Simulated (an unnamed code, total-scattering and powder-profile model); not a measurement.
# One structure, several PDFs: Zn₂CoS₂O

Space group P3m1 (no. 156), a = 3.5748 Å, c = 8.7744 Å.

```
site  atom    x    y       z
  1b    Zn  1/3  2/3  0.6980
  1c    Zn  2/3  1/3  0.3313
  1a    Co    0    0  0.9708
  1c     S  2/3  1/3  0.5924
  1a     S    0    0  0.2256
  1b     O  1/3  2/3  0.9196
```

A made-up structure: cell and coordinates come from a PBEsol relaxation of a made-up starting structure.

G(r) = 4πr[ρ(r) − ρ₀] is calculated in real space: each pair gives a Gaussian of variance (Ui + Uj)(1 − δ₂/r² + Qbroad²r²) and weight bi bj/⟨b⟩², damped by exp(−(Qdamp r)²/2) and cut at Qmax. Base settings: X-ray weights (bi = Z), Uiso Zn 0.0061, Co 0.0051, S 0.0063, O 0.0079 Å², Qmax 27 Å⁻¹, Qdamp 0.03 Å⁻¹, Qbroad 0.017 Å⁻¹, δ₂ 2 Å², r up to 10.0 Å.

Maxima of clear prominence from the shortest distance on (24 at most), r in Å (G in Å⁻²): 2.25 (4.0), 3.16 (-0.1), 3.58 (5.6), 4.21 (3.4), 4.74 (-1.6), 5.22 (0.1), 5.51 (-0.1), 6.28 (4.7), 7.14 (-0.1), 7.49 (2.1), 7.79 (1.4), 8.11 (0.6), 8.91 (-0.5), 9.49 (10.9).

Change: the Co site 3 moved by 0.1793 Å.

Maxima: 2.25 (3.7), 3.59 (7.2), 4.17 (3.6), 5.13 (-0.6), 5.52 (0.5), 6.20 (5.9), 7.14 (0.5), 7.49 (2.4), 8.02 (1.3), 9.49 (12.0). Against the base, the maximum nearest 2.25 Å goes from 4.0 to 3.7 Å⁻² (shells may merge or split there), the r.m.s. of G beyond 7.0 Å goes from 3.35 to 3.66 and the largest change of G is +2.6 Å⁻², at 6.2 Å. Distances to the moved atoms change, so their peaks shift or split.

Cost of the run (unnamed code, cell relaxation, PBEsol, spin-polarised, Zn2CoS2O, 6 atoms, k-mesh 9×9×3, cutoff 420 eV): 53 s of wall time on 4 threads of Arm Neoverse V1, shared host.

[Logs are printed without paths, hosts, clocks, repeated set-up lines and the standing remarks that a program may print on its own settings, such as how far it seeks lower states.]

[A formula made up here can match a known compound.]
